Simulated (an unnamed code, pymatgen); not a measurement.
# Diffraction from BiP with strain component xz (engineering shear)

Space group Fm-3m (no. 225), a = 5.8499 Å.

```
site  atom    x  y  z
  4b    Bi  1/2  0  0
  4a     P    0  0  0
```

The structure is made up (other elements in a known structure type) and was relaxed with DFT (PBE) in that symmetry; it need not be stable.

The pattern is calculated, not measured: kinematic powder X-ray diffraction, neutral independent atoms without anomalous dispersion, Lorentz-polarisation factor of an unpolarised beam without monochromator (pymatgen; isotropic B of 0.55 Å² (Bi) and 0.84 Å² (P)).

Radiation: Cu Kα (mean) X-rays, λ = 1.54184 Å; lines of intensity 2 or more. The frame has x along a, y in the ab plane and z along c*. The series: strain component xz (engineering shear), fractional coordinates held.

Lines within 0.002° are merged and each list is scaled to its strongest, cut at its first lines and, in the strained lists, at 1. Unstrained pattern:

| 2θ (°) | d (Å) | I | hkl |
| --- | --- | --- | --- |
| 26.389 | 3.3775 | 100.0 | 111 |
| 30.563 | 2.9250 | 96.0 | 200 |
| 43.769 | 2.0683 | 70.2 | 220 |
| 51.835 | 1.7638 | 48.6 | 311 |
| 54.324 | 1.6887 | 24.1 | 222 |
| 63.624 | 1.4625 | 11.0 | 400 |
| 70.119 | 1.3421 | 19.2 | 331 |
| 72.222 | 1.3081 | 29.8 | 420 |
| 80.422 | 1.1941 | 22.0 | 422 |
| 86.434 | 1.1258 | 14.7 | 511, 333 |
| 96.400 | 1.0341 | 7.5 | 440 |
| 102.455 | 0.9888 | 17.0 | 531 |
| 104.501 | 0.9750 | 17.3 | 442, 600 |
| 112.913 | 0.9250 | 13.6 | 620 |
| 119.573 | 0.8921 | 8.6 | 533 |

Strain +0.005: cell a = 5.8499 Å, b = 5.8499 Å, c = 5.8499 Å, α = 90.00°, β = 89.71°, γ = 90.00°; space group Immm.

```tsv
2θ (°)	I	hkl
26.344	52.3	111
26.434	51.9	1 1 -1
30.563	100.0	020, 200
43.654	12.3	202
43.769	48.7	220
43.885	12.1	2 0 -2
51.759	17.0	311
51.809	8.5	131
51.860	8.4	1 3 -1
51.911	16.8	3 1 -1
54.226	12.6	222
54.422	12.5	2 2 -2
63.624	11.4	040, 400
69.929	3.4	313
70.056	6.7	331
70.183	6.7	3 3 -1
70.310	3.3	3 1 -3
72.055	5.2	402
72.222	20.7	240, 420
72.390	5.1	4 0 -2
80.261	7.7	422
80.341	3.8	242
80.503	3.8	2 4 -2
80.584	7.6	4 2 -2
86.255	1.9	333
86.335	3.8	511
```

Strain +0.01: cell a = 5.8500 Å, b = 5.8499 Å, c = 5.8500 Å, α = 90.00°, β = 89.43°, γ = 90.00°; space group Immm.

```tsv
2θ (°)	I	hkl
26.300	78.7	111
26.479	77.5	1 1 -1
30.563	50.0	020
30.565	100.0	200
43.540	18.6	202
43.770	73.0	220
44.001	18.0	2 0 -2
51.684	25.6	311
51.784	12.7	131
51.886	12.6	1 3 -1
51.988	25.1	3 1 -1
54.129	19.1	222
54.521	18.6	2 2 -2
63.624	17.2	040, 400
69.740	5.1	313
69.994	10.1	331
70.248	10.0	3 3 -1
70.502	4.9	3 1 -3
71.890	7.8	402
72.222	15.5	240
72.224	15.5	420
72.559	7.6	4 0 -2
80.101	11.6	422
80.261	5.8	242
80.584	5.7	2 4 -2
80.747	11.3	4 2 -2
```

Strain +0.02: cell a = 5.8502 Å, b = 5.8499 Å, c = 5.8502 Å, α = 90.00°, β = 88.85°, γ = 90.00°; space group Immm.

```tsv
2θ (°)	I	hkl
26.212	79.4	111
26.570	76.8	1 1 -1
30.563	50.0	020
30.568	100.0	200
43.314	18.9	202
43.773	73.1	220
44.234	17.7	2 0 -2
51.538	25.8	311
51.735	12.7	131
51.937	12.6	1 3 -1
52.145	24.9	3 1 -1
53.937	19.3	222
54.721	18.4	2 2 -2
63.624	5.7	040
63.634	11.4	400
69.367	5.2	313
69.871	10.1	331
70.379	9.9	3 3 -1
70.891	4.8	3 1 -3
71.564	8.0	402
72.224	15.5	240
72.232	15.5	420
72.902	7.5	4 0 -2
79.787	11.7	422
80.103	5.8	242
80.749	5.7	2 4 -2
```

At strain +0.02, 111 at 26.389° splits into 26.212° (111) and 26.570° (1 1 -1); 200 at 30.563° hardly moves; 220 at 43.769° splits into 43.314° (202), 43.773° (220) and 44.234° (2 0 -2); 311 at 51.835° splits into 51.538° (311), 51.735° (131), 51.937° (1 3 -1) and 52.145° (3 1 -1). The symmetry falls from Fm-3m to Immm. A line shifts by Δ(2θ) = −2 tan θ Δd/d, more at high angle for equal Δd/d.

Measured cost of this study's runs, whether or not they are used above (BiP), all on 4 threads of Intel Xeon Platinum 8488C (Sapphire Rapids), shared host:

| program | run | level | atoms | k-mesh | cutoff | runs | wall time |
| --- | --- | --- | --- | --- | --- | --- | --- |
| pymatgen | X-ray powder pattern | – | – | – | – | 4 | 1.3 to 1.4 s each |
| unnamed code | cell relaxation | PBE | 2 | 8×8×8 | 420 eV | 1 | 1.3 s |

[Logs are printed without paths, hosts, clocks, repeated set-up lines and the standing remarks that a program may print on its own settings, such as how far it seeks lower states.]

[A formula made up here can match a known compound.]
